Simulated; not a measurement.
**Scatterers in a linear Tc chain**

Which defect blocks the current most, and in which spin?

Calculated with an electronic-structure code; DFT PBE, plane waves, PAW; relaxation of a chain's period, in the first sound run; inputs show where later runs differ.

## (1) The structure

The cell holds 1 atom: 1 Tc. Cell: a = 7.500 Å, b = 7.500 Å, c = 2.734 Å, α = 90.0°, β = 90.0°, γ = 90.0°. Vacuum lies along a and b. The structure's axis is c.

## (2) Relaxing the period

Band widths follow the bond lengths, so the chain is relaxed first. The atoms and the third cell vector are free; the box across stays fixed as vacuum. Moments are seeded so that a magnetic state can form if it lies lower. A Fermi-Dirac smearing is set since the result may be a metal. The pressure printed is a third of the stress's trace over the whole box, vacuum included; only the stress along the axis is relaxed.

input.yaml

```yaml
crystal:
  lattice:
    - [7.5, 0.0, 0.0]
    - [0.0, 7.5, 0.0]
    - [0.0, 0.0, 2.7342]
  atoms:
    - { symbol: Tc, position: [0.5, 0.5, 0.0], spin: 2.0 }
magnetization:
  spin_polarized: true
kpoints:
  mp_grid: { grid: [1, 1, 30] }
scf:
  occupations: { method: fermi_dirac, width: 0.05 }
hamiltonian:
  xc: pbe
relax:
  cell: { fix: [a, b, alpha, beta, gamma] }
  max_steps: 60
```

Run with:

```sh
$ dft run input.yaml --threads 4 --pin off --max-ram 8192MiB --backend cpu --events-out ev --progress --plain --runs-dir out
```

Numbers of over 12 decimals in the logs are rounded to 6 here.

The log of the run:

```text
Engine: dft, aarch64-unknown-linux-gnu
Pseudopotentials: kind: paw
Pseudopotential: Tc, paw, valence charge 15, recommended cutoff 500 eV (normal), Tc.paw
Functional definition: PBE
  parameter kappa = 0.804
  parameter beta = 0.066725
  exchange = pbe_x(kappa = kappa, mu = beta*pi^2/3)
  correlation = pbe_c(beta = beta)
Crystal: 1 atoms, lattice volume = 153.799 Å³
Basis set: ecut = 500 eV, 3865 PW (Γ), exchange–correlation on 120×120×40 points (8 copies of the dense FFT grid, shifted against one another)
Bands: 13, of which v1, the nominal top of the filled ones, is band 8 counted from 1 (7 counted from 0)
Symmetry: 16 space group operations
Space group: P4/mmm (ITA 123), of the structure as read, at distance tolerance 5.4e-5 Å
Magnetic group: BNS 123.339 (UNI 999), of the structure as read, at distance tolerance 5.4e-5 Å
k-points: 16 of 30
Non-local potential: Tc, projectors of the file, l = 0: 3, l = 1: 3, l = 2: 2, l = 3: 2
PAW form: soft (Blöchl's): semilocal exchange-correlation on the pseudo side does not see the compensation charge
PAW one-centre angular grid: Tc, 590 points (default); XC on 64 Gauss nodes
Initial density: superposition of atomic densities (neutral atoms: chi_scale 0, normalization atom)
Starting moments: Σ|m| = 2 μB on 1 of 1 site
Initial wavefunctions: pseudopotential atomic-orbital guess
Functional: x = pbe(κ = 0.804, μ = 0.219515), c = pbe(β = 0.066725)
SCF iter   1: F=—  HF=-5392.503213 eV  |F-HF|=—  |Δ(HF+E_count)|=         —  Δρ=1.87e-2 (↑1.80e-2 ↓1.87e-2)  dr2=1.32e0  dr2_m=3.32e-1  M=2.543 μB ∫|m|=2.543 μB  β_m=0.30  ethr=3.10e-3  ⟨swp⟩=5.4  Hψ=2221  notcnv=0
Mixer restart at iter 1: flushing history
preconditioner: auto → LDOS  [metal: Δε(μ)=0.048 eV  Ē_g=4.677 eV  σ=0.050 eV  W_gap=0.23  n_scr=12 (ndim 8)  ℏωp=7.9 eV  f_vac=0.616  D(μ)=4.49/eV (n_scr^D=20)]
spin=Collinear: LDOS preconditioning applied to the charge; magnetization (m = ρ↑ − ρ↓) channel mixes plain (no charge-response kernel on spin).
SCF iter   2: F=—  HF=-5392.638199 eV  |F-HF|=—  |Δ(HF+E_count)|=   1.35e-1  Δρ=1.34e-2 (↑1.32e-2 ↓1.34e-2)  dr2=6.84e-1  dr2_m=1.81e-1  M=2.677 μB ∫|m|=2.677 μB  β_m=0.65  ethr=3.10e-3  ⟨swp⟩=2.2  Hψ=845  notcnv=0  defer=2
SCF iter   3: F=—  HF=-5392.862804 eV  |F-HF|=—  |Δ(HF+E_count)|=   2.25e-1  Δρ=5.85e-3 (↑5.85e-3 ↓5.17e-3)  dr2=5.83e-2  dr2_m=3.42e-2  M=3.222 μB ∫|m|=3.222 μB  β_m=0.82  ethr=3.10e-3  ⟨swp⟩=3.1  Hψ=814  notcnv=0  defer=2
SCF iter   4: F=—  HF=-5392.981333 eV  |F-HF|=—  |Δ(HF+E_count)|=         —  Δρ=4.99e-3 (↑4.99e-3 ↓4.05e-3)  dr2=1.52e-2  dr2_m=2.53e-2  M=3.696 μB ∫|m|=3.696 μB  β_m=0.82  ethr=3.88e-4  ⟨swp⟩=3.2  Hψ=1046  notcnv=0  defer=4
Mixer restart at iter 4: flushing history
SCF iter   5: F=—  HF=-5392.981420 eV  |F-HF|=—  |Δ(HF+E_count)|=   8.69e-5  Δρ=1.87e-3 (↑1.87e-3 ↓1.24e-3)  dr2=2.52e-3  dr2_m=3.16e-3  M=3.744 μB ∫|m|=3.744 μB  β_m=0.91  ethr=1.02e-4  ⟨swp⟩=2.1  Hψ=765  notcnv=0  defer=5
SCF iter   6: F=—  HF=-5392.981896 eV  |F-HF|=—  |Δ(HF+E_count)|=   4.76e-4  Δρ=5.56e-4 (↑5.56e-4 ↓2.54e-4)  dr2=6.67e-4  dr2_m=1.64e-4  M=3.787 μB ∫|m|=3.787 μB  β_m=0.91  ethr=1.68e-5  ⟨swp⟩=2.5  Hψ=721  notcnv=0  defer=5
SCF iter   7: F=—  HF=-5392.981859 eV  |F-HF|=—  |Δ(HF+E_count)|=   3.69e-5  Δρ=1.41e-4 (↑1.41e-4 ↓1.24e-4)  dr2=2.55e-5  dr2_m=1.62e-5  M=3.790 μB ∫|m|=3.790 μB  β_m=0.95  ethr=4.45e-6  ⟨swp⟩=2.6  Hψ=770  notcnv=0  defer=5
SCF iter   8: F=—  HF=-5392.981872 eV  |F-HF|=—  |Δ(HF+E_count)|=   1.33e-5  Δρ=3.01e-5 (↑2.63e-5 ↓3.01e-5)  dr2=3.32e-6  dr2_m=9.36e-8  M=3.790 μB ∫|m|=3.790 μB  β_m=0.96  ethr=1.70e-7  ⟨swp⟩=2.5  Hψ=771  notcnv=0  defer=5
SCF iter   9: F=—  HF=-5392.981874 eV  |F-HF|=—  |Δ(HF+E_count)|=   1.68e-6  Δρ=4.33e-6 (↑4.33e-6 ↓4.16e-6)  dr2=9.06e-8  dr2_m=1.93e-9  M=3.790 μB ∫|m|=3.790 μB  β_m=0.98  ethr=2.21e-8  ⟨swp⟩=2.2  Hψ=666  notcnv=0  defer=5
SCF iter  10: F=-5392.981874 eV  HF=-5392.981874 eV  |F-HF|=5.60e-9  |Δ(HF+E_count)|=   7.83e-8  Δρ=8.29e-7 (↑8.29e-7 ↓7.34e-7)  dr2=1.02e-9  dr2_m=3.44e-10  M=3.790 μB ∫|m|=3.790 μB  ethr=6.04e-10  ⟨swp⟩=2.2  Hψ=1349  notcnv=0
SCF 1 converged in 10 iterations: F = -5392.981874 eV  dr2 = 1.02e-9
  greatest PAW one-centre occupation: 0.989 electrons in one spin orbital (limit 2), on the Tc atom at site 0 (counted from 0), in its partial waves of l = 0
relax step   1: F+E_penalty+E_count = -5392.98187421 eV  Δ(F+E_penalty+E_count) = +0.000e0 eV  max|allowed force component| = 0.000e0 eV/Å  Δτ_max = 0.0000 Å  P = -1.375 GPa  Ω = 153.799 Å³  fix = [a, b, alpha, beta, gamma]  reactions: a -0.162, b -0.162 GPa  (10 SCF iters, dr2 threshold 1.00e-7 eV, accepted)
Crystal: 1 atoms, lattice volume = 146.301 Å³
Basis set: ecut = 500 eV, 3745 PW (Γ), exchange–correlation on 120×120×40 points (8 copies of the dense FFT grid, shifted against one another)
Initial density: handed on by an earlier stage of this run
Starting moments: Σ|m| = 2 μB on 1 of 1 site; this step starts from the density that it was given
Initial wavefunctions: those handed on with the density
iter 1 solved again at ethr=9.85e-5 eV; its pass at ethr=3.10e-3 eV (dr2=1.48e-2 eV) is discarded
SCF iter   1: F=—  HF=-5393.183453 eV  |F-HF|=—  |Δ(HF+E_count)|=         —  Δρ=6.93e-3 (↑6.93e-3 ↓4.85e-3)  dr2=1.56e-2  dr2_m=4.16e-2  M=3.401 μB ∫|m|=3.401 μB  β_m=0.30  ethr=9.85e-5  ⟨swp⟩=1.0  Hψ=2904  notcnv=0
preconditioner: auto → LDOS  [metal: Δε(μ)=0.011 eV  Ē_g=5.028 eV  σ=0.050 eV  W_gap=0.05  n_scr=12 (ndim 8)  ℏωp=8.1 eV  f_vac=0.658  D(μ)=2.48/eV (n_scr^D=12)]
spin=Collinear: LDOS preconditioning applied to the charge; magnetization (m = ρ↑ − ρ↓) channel mixes plain (no charge-response kernel on spin).
SCF iter   2: F=—  HF=-5393.175071 eV  |F-HF|=—  |Δ(HF+E_count)|=   8.38e-3  Δρ=4.94e-3 (↑4.94e-3 ↓3.61e-3)  dr2=6.89e-3  dr2_m=2.21e-2  M=3.386 μB ∫|m|=3.386 μB  β_m=0.65  ethr=9.85e-5  ⟨swp⟩=2.1  Hψ=530  notcnv=0
SCF iter   3: F=—  HF=-5393.168501 eV  |F-HF|=—  |Δ(HF+E_count)|=   6.57e-3  Δρ=6.81e-4 (↑6.81e-4 ↓5.22e-4)  dr2=1.74e-4  dr2_m=4.15e-4  M=3.321 μB ∫|m|=3.322 μB  β_m=0.76  ethr=4.59e-5  ⟨swp⟩=2.5  Hψ=811  notcnv=0
SCF iter   4: F=—  HF=-5393.168884 eV  |F-HF|=—  |Δ(HF+E_count)|=   3.82e-4  Δρ=1.62e-4 (↑1.62e-4 ↓1.30e-4)  dr2=2.03e-5  dr2_m=2.11e-5  M=3.300 μB ∫|m|=3.300 μB  β_m=0.88  ethr=1.16e-6  ⟨swp⟩=2.8  Hψ=818  notcnv=0
SCF iter   5: F=—  HF=-5393.168969 eV  |F-HF|=—  |Δ(HF+E_count)|=   8.49e-5  Δρ=4.19e-5 (↑4.19e-5 ↓2.56e-5)  dr2=3.10e-6  dr2_m=1.35e-6  M=3.287 μB ∫|m|=3.287 μB  β_m=0.94  ethr=1.35e-7  ⟨swp⟩=2.4  Hψ=749  notcnv=0
[...]
relax step   5: F+E_penalty+E_count = -5393.75779309 eV  Δ(F+E_penalty+E_count) = -1.870e-1 eV  max|allowed force component| = 0.000e0 eV/Å  Δτ_max = 0.0000 Å  P = -0.800 GPa  Ω = 123.808 Å³  energy of the carried Pulay correction = +2.620e-4 eV  fix = [a, b, alpha, beta, gamma]  reactions: a -0.237, b -0.237 GPa  (12 SCF iters, dr2 threshold 1.00e-7 eV, accepted)
[...]
relax step   6: F+E_penalty+E_count = -5393.64257566 eV  Δ(F+E_penalty+E_count) = +1.152e-1 eV  max|allowed force component| = 0.000e0 eV/Å  Δτ_max = 0.0000 Å  P = +2.434 GPa  Ω = 116.450 Å³  energy of the carried Pulay correction = +3.301e-4 eV  fix = [a, b, alpha, beta, gamma]  (8 SCF iters, dr2 threshold 1.00e-7 eV, rejected (line search))
[...]
relax step   7: F+E_penalty+E_count = -5393.76848674 eV  Δ(F+E_penalty+E_count) = -1.069e-2 eV  max|allowed force component| = 0.000e0 eV/Å  Δτ_max = 0.0000 Å  P = -0.287 GPa  Ω = 122.347 Å³  energy of the carried Pulay correction = +2.753e-4 eV  fix = [a, b, alpha, beta, gamma]  reactions: a -0.239, b -0.239 GPa  (10 SCF iters, accepted)
[...]
relax step   8: F+E_penalty+E_count = -5393.76889712 eV  Δ(F+E_penalty+E_count) = -4.104e-4 eV  max|allowed force component| = 0.000e0 eV/Å  Δτ_max = 0.0000 Å  P = -0.150 GPa  Ω = 121.983 Å³  energy of the carried Pulay correction = +2.787e-4 eV  fix = [a, b, alpha, beta, gamma]  reactions: a -0.239, b -0.239 GPa  (7 SCF iters, dr2 threshold 1.00e-7 eV, accepted)
Basis set: ecut = 500 eV, 3055 PW (Γ), exchange–correlation on 120×120×32 points (8 copies of the dense FFT grid, shifted against one another)
Initial wavefunctions: pseudopotential atomic-orbital guess (no wavefunctions were taken with the density)
iter 1 solved again at ethr=1.52e-7 eV; its pass at ethr=3.10e-3 eV (dr2=2.29e-5 eV) is discarded
SCF iter   1: F=—  HF=-5393.768489 eV  |F-HF|=—  |Δ(HF+E_count)|=         —  Δρ=5.55e-5 (↑5.54e-5 ↓5.55e-5)  dr2=3.67e-6  dr2_m=1.40e-11  M=0.000 μB ∫|m|=0.000 μB  β_m=0.65  ethr=1.52e-7  ⟨swp⟩=3.6  Hψ=3640  notcnv=0
preconditioner: auto → Resta (q_TF=auto, 1.924 Å⁻¹)  ε∞=2.9  [insulator: Δε(μ)=0.217 eV  Ē_g=6.377 eV  σ=0.050 eV  W_gap=0.73  n_scr=20 (ndim 8)  ℏωp=8.9 eV  f_vac=0.660  D(μ)=1.50/eV (n_scr^D=8)  ε∞_Penn≈2.9  vacuum switching on, ρ_ref=2.9e-3 e/Å³]
spin=Collinear: Resta preconditioning applied to the charge; magnetization (m = ρ↑ − ρ↓) channel mixes plain (no charge-response kernel on spin).
SCF iter   2: F=—  HF=-5393.768491 eV  |F-HF|=—  |Δ(HF+E_count)|=   2.00e-6  Δρ=2.11e-5 (↑2.11e-5 ↓2.10e-5)  dr2=5.03e-7  dr2_m=6.14e-12  M=0.000 μB ∫|m|=0.000 μB  β_m=0.45  ethr=2.44e-8  ⟨swp⟩=2.9  Hψ=664  notcnv=0
SCF iter   3: F=—  HF=-5393.768493 eV  |F-HF|=—  |Δ(HF+E_count)|=   2.25e-6  Δρ=1.43e-5 (↑1.43e-5 ↓1.43e-5)  dr2=1.93e-7  dr2_m=4.33e-12  M=0.000 μB ∫|m|=0.000 μB  β_m=0.72  ethr=3.35e-9  ⟨swp⟩=2.4  Hψ=572  notcnv=0
SCF iter   4: F=—  HF=-5393.768496 eV  |F-HF|=—  |Δ(HF+E_count)|=   2.50e-6  Δρ=3.99e-6 (↑3.99e-6 ↓3.95e-6)  dr2=9.54e-8  dr2_m=1.06e-12  M=0.000 μB ∫|m|=0.000 μB  β_m=0.86  ethr=1.29e-9  ⟨swp⟩=2.7  Hψ=654  notcnv=0
SCF iter   5: F=—  HF=-5393.768496 eV  |F-HF|=—  |Δ(HF+E_count)|=   3.08e-7  Δρ=7.37e-7 (↑7.32e-7 ↓7.37e-7)  dr2=2.84e-9  dr2_m=4.80e-14  M=0.000 μB ∫|m|=0.000 μB  β_m=0.93  ethr=6.36e-10  ⟨swp⟩=2.1  Hψ=632  notcnv=0
SCF iter   6: F=—  HF=-5393.768496 eV  |F-HF|=—  |Δ(HF+E_count)|=   1.24e-8  Δρ=1.02e-7 (↑9.89e-8 ↓1.02e-7)  dr2=5.30e-11  dr2_m=1.15e-14  M=0.000 μB ∫|m|=0.000 μB  β_m=0.97  ethr=1.89e-11  ⟨swp⟩=2.0  Hψ=614  notcnv=0
SCF iter   7: F=—  HF=-5393.768496 eV  |F-HF|=—  |Δ(HF+E_count)|=   1.20e-7  Δρ=6.38e-8 (↑6.36e-8 ↓6.38e-8)  dr2=8.09e-12  dr2_m=2.97e-15  M=0.000 μB ∫|m|=0.000 μB  β_m=0.89  ethr=1.00e-12  ⟨swp⟩=2.5  Hψ=656  notcnv=0
SCF iter   8: F=—  HF=-5393.768496 eV  |F-HF|=—  |Δ(HF+E_count)|=  4.55e-12  Δρ=2.55e-8 (↑2.55e-8 ↓2.47e-8)  dr2=1.30e-12  dr2_m=9.80e-16  M=0.000 μB ∫|m|=0.000 μB  β_m=0.95  ethr=1.00e-12  ⟨swp⟩=1.0  Hψ=416  notcnv=0
SCF iter   9: F=-5393.768496 eV  HF=-5393.768496 eV  |F-HF|=3.64e-12  |Δ(HF+E_count)|=  1.09e-11  Δρ=6.03e-9 (↑6.03e-9 ↓5.83e-9)  dr2=2.57e-13  dr2_m=2.82e-17  M=0.000 μB ∫|m|=0.000 μB  ethr=1.00e-12  ⟨swp⟩=4.1  Hψ=1558  notcnv=0
the starting moments were not kept: the SCF closed with an absolute magnetisation of 1.4e-8 μB, where they sum to 2 μB in size (1 site). That is at most 0.1 of that sum. Measured as dr2_m measures the in/out step, that magnetisation stands 7.5e-17 eV from none, at or under the dr2_threshold of 1.0e-11 eV: it is no larger than a step whose dr2_m would equal this threshold.
SCF 9 converged in 9 iterations: F = -5393.768496 eV  dr2 = 2.57e-13
relax step   9: F+E_penalty+E_count = -5393.76849589 eV  Δ(F+E_penalty+E_count) = +4.012e-4 eV  max|allowed force component| = 0.000e0 eV/Å  Δτ_max = 0.0000 Å  P = -0.149 GPa  Ω = 121.983 Å³  fix = [a, b, alpha, beta, gamma]  reactions: a -0.238, b -0.238 GPa  stress off target by 3.04e-2 GPa on what of the cell is left free  SCF on the basis re-selected at this cell (its energy is not comparable with the rows above)  (9 SCF iters)
basis re-selected at this cell: Δ(F+E_penalty+E_count) = +4.012e-4 eV, ΔP = +0.001 GPa vs the last step (what re-selecting the basis moved, of the pressure what is left beyond the Pulay correction that the steps carried, after the strain that the cell walked since its last selection, with what the two solves' SCF thresholds leave and, on support functions, any second-order correction that the steps lacked; it is no measure of the basis error at this ecutwfc). The dense FFT grid was sized anew with the basis: this SCF ran on 60×60×16 points, the steps before it on 60×60×20, so part of this shift can come from that change (see relax.cell in the input reference). [rest of the remark cut]
SCF converged after 9 iterations
Magnetization: 0.0000 μB (7.5000 up, 7.5000 down)
Absolute magnetization: 0.0000 μB (∫|ρ↑−ρ↓|, with the PAW one-centre terms)
Spin contamination: 0.0000 ħ² per cell (⟨S²⟩ above its minimum at these occupations)
Per-site moments (μB) at R_I (Å): [(8.319963193744027e-9, 0.894539)]
Free energy (F): -5393.768496 eV
Harris-Foulkes:  -5393.768496 eV  (|F-HF|=3.64e-12)
Internal energy: -5393.755584 eV  (E = F + TS)
E sigma→0 (E₀):  -5393.762040 eV
Entropy (-TS):   -0.012912 eV (-12.912 meV/atom)
Fermi energy:    -1.607522 eV
--- Per-component energies (eV) ---
  E_band       = -403.009602
  E_kinetic    = 627.336418
  E_local      = -4125.081463  (includes V_loc(G=0)·N_el)
  E_nonlocal   = 286.942948
  E_hartree    = 1609.370681
  E_xc         = -236.427212
  E_vxc        = -290.621785  (∫ρ·V_xc dr)
  E_paw        = -3278.554655  (= ΣΔE_a)
  E_vpaw       = -120.327090  (= ΣTr[D̂ρ^β])
  E_aug_tail   = -0.000029  (compensation charges beyond the density's cutoff)
  E_ewald      = -277.342272
  E_smearing   = -0.012912  (= −TS)
  E_closure    = 0.000000  (closes the sum)
  Σ components = -5393.768496   (vs F -5393.768496, Δ=0.00e0)
--- Forces (eV/Å), atoms counted from 1 ---
  atom   1  Tc     0.00000000    -0.00000000     0.00000000
  max |Σ_I F_I| component: 1.64e-28 eV/Å
--- Stress (GPa, compression-positive) ---
       -0.238345       0.000000       0.000000
        0.000000      -0.238345       0.000000
        0.000000       0.000000       0.030437
  P = ⅓ Tr σ = -0.1488 GPa (-1.488 kbar)
--- Relaxed structure (8 steps of the walk, 7 accepted, 1 SCFs on fresh bases) ---
  F+E_penalty+E_count = -5393.76849589 eV   max|allowed force component| = 0.000e0 eV/Å   (the final SCF, on the basis selected at the relaxed cell)
  cell:  # Å, volume = 121.9826 Å³
    - [7.5, 0.0, 0.0]
    - [0.0, 7.5, 0.0]
    - [0.0, 0.0, 2.168580]
  atoms:
    - { symbol: Tc, position: [0.5, 0.5, 0.0] }
```

Wall time 16 s (4 threads of Arm Neoverse V1, shared host); peak memory 0.45 GiB; 59 s of CPU time.

The steps of the relaxation:

| step | energy less that of the first step (eV) | largest force component (eV/Å) | pressure (GPa) | volume (Å³) |
| --- | --- | --- | --- | --- |
| 1 | 0.0000 | 0.0000 | -1.38 | 153.80 |
| 2 | -0.1871 | 0.0000 | -1.55 | 146.30 |
| 3 | -0.4016 | 0.0000 | -1.65 | 138.80 |
| 4 | -0.5889 | 0.0000 | -1.09 | 131.31 |
| 5 | -0.7759 | 0.0000 | -0.80 | 123.81 |
| 6 | -0.6607 | 0.0000 | 2.43 | 116.45 |
| 7 | -0.7866 | 0.0000 | -0.29 | 122.35 |
| 8 | -0.7870 | 0.0000 | -0.15 | 121.98 |
| 9* | -0.7866 | 0.0000 | -0.15 | 121.98 |

Relaxation steps marked * repeat the geometry before them on a plane-wave basis chosen anew for their cell, so energy and pressure can jump there. Relaxation step 6 was tried and not accepted.

| cell as run | before | after | change |
| --- | --- | --- | --- |
| c (Å) | 2.734 | 2.169 | -20.7 % |

The relaxed structure:

```cif
data_structure
_symmetry_space_group_name_H-M 'P 1'
_symmetry_Int_Tables_number 1
_cell_length_a 7.5000
_cell_length_b 7.5000
_cell_length_c 2.1686
_cell_angle_alpha 90.000
_cell_angle_beta 90.000
_cell_angle_gamma 90.000
_cell_volume 121.98
loop_
_atom_site_label
_atom_site_type_symbol
_atom_site_fract_x
_atom_site_fract_y
_atom_site_fract_z
_atom_site_occupancy
Tc1 Tc 0.50000 0.50000 0.00000 1
```

This step gave:

```yaml
energy_at_zero_smearing: -5393.7620 eV
cell_length_along_the_wire: 2.169 Å
```

The cell's length comes to 2.169 Å with no moment. That is -21 % against the start, more than a small adjustment.

The cell shrank by 20.7 % in its periodic edges.

[end of part 1 of 4]

[Logs are printed without paths, hosts, clocks, repeated set-up lines and the standing remarks that a program may print on its own settings, such as how far it seeks lower states.]

[Hosts, paths, dates, database ids (printed as entryN), source tags and the programs' standing remarks are cut or masked in the printed files.]
